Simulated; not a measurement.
# Bi monolayer: energy less the reference against strain, fitted and tested on a withheld row

System: Bi monolayer, 2 Bi in the cell. From the study “Bi monolayer under uniaxial strain along the armchair direction, normal to a, with the width clamped”.

Method: DFT PBE, scalar-relativistic, plane waves, PAW; PAW set soft_1. Settings shared by all rows: cutoff 420 eV, 9×9×1 k-mesh. The width is clamped, so the contraction across the strain that a free sheet shows is left out. Spin-orbit coupling is left out, which can matter for the heavy elements here. The starting cell was built on a prototype and not taken from a measurement. Only the zone centre was solved, so an instability at another wavevector cannot show here.

Energies are extrapolated to zero smearing, and E0 is that at rest; the cell is clamped and the atoms are relaxed.

Results; the value marked ? is withheld:

```
strain (%)  energy less the reference (meV/atom)
        -3                                  5.91
        -2                                  2.59
        -1                                  0.64
         0                                  0.00
         1                                     ?
         2                                  2.43
         3                                  5.38
         4                                  9.43
         5                                 14.51
```

**Question.** Fit the rows given and predict the energy less the reference at strain = 1 %.

**Law.** Counted from rest, the energy starts with the square of the strain, and a cubic term holds the first anharmonic part. In symbols, E = c2 x² + c3 x³, x in %, with energy less the reference in meV/atom.

**Fit.** Least squares on 7 rows gives c2 = 0.62772 and c3 = -0.0095155.

| strain (%) | computed | fit | computed − fit |
| --- | --- | --- | --- |
| -3 | 5.91 | 5.906 | 0.004 |
| -2 | 2.59 | 2.587 | 0.003 |
| -1 | 0.64 | 0.637 | 0.003 |
| 2 | 2.43 | 2.435 | -0.005 |
| 3 | 5.38 | 5.393 | -0.013 |
| 4 | 9.43 | 9.435 | -0.005 |
| 5 | 14.51 | 14.504 | 0.006 |

The cubic term is negative, so stretching costs less than compression of the same size.

**Prediction.** At strain = 1 % the law predicts 0.618 meV/atom. The computed value is 0.62 meV/atom, within one unit of its last digit of the prediction. The row lies between fitted rows, so this is an interpolation. The miss is of the size of the rounding of the printed values.

Measured cost of this study's runs, whether or not they are used above (PBE, Bi, 2 atoms, k-mesh 9×9×1, cutoff 420 eV), all on 4 threads of Arm Neoverse V2, shared host:

| run | runs | wall time |
| --- | --- | --- |
| cell relaxation | 2 | 4.8 to 11 s each |
| DFPT phonons | 9 | 25 to 32 s each |
| relaxation of atoms | 8 | 11 to 15 s each |

[Logs are printed without paths, hosts, clocks, repeated set-up lines and the standing remarks that a program may print on its own settings, such as how far it seeks lower states.]

[Hosts, paths, dates, database ids (printed as entryN), source tags and the programs' standing remarks are cut or masked in the printed files.]
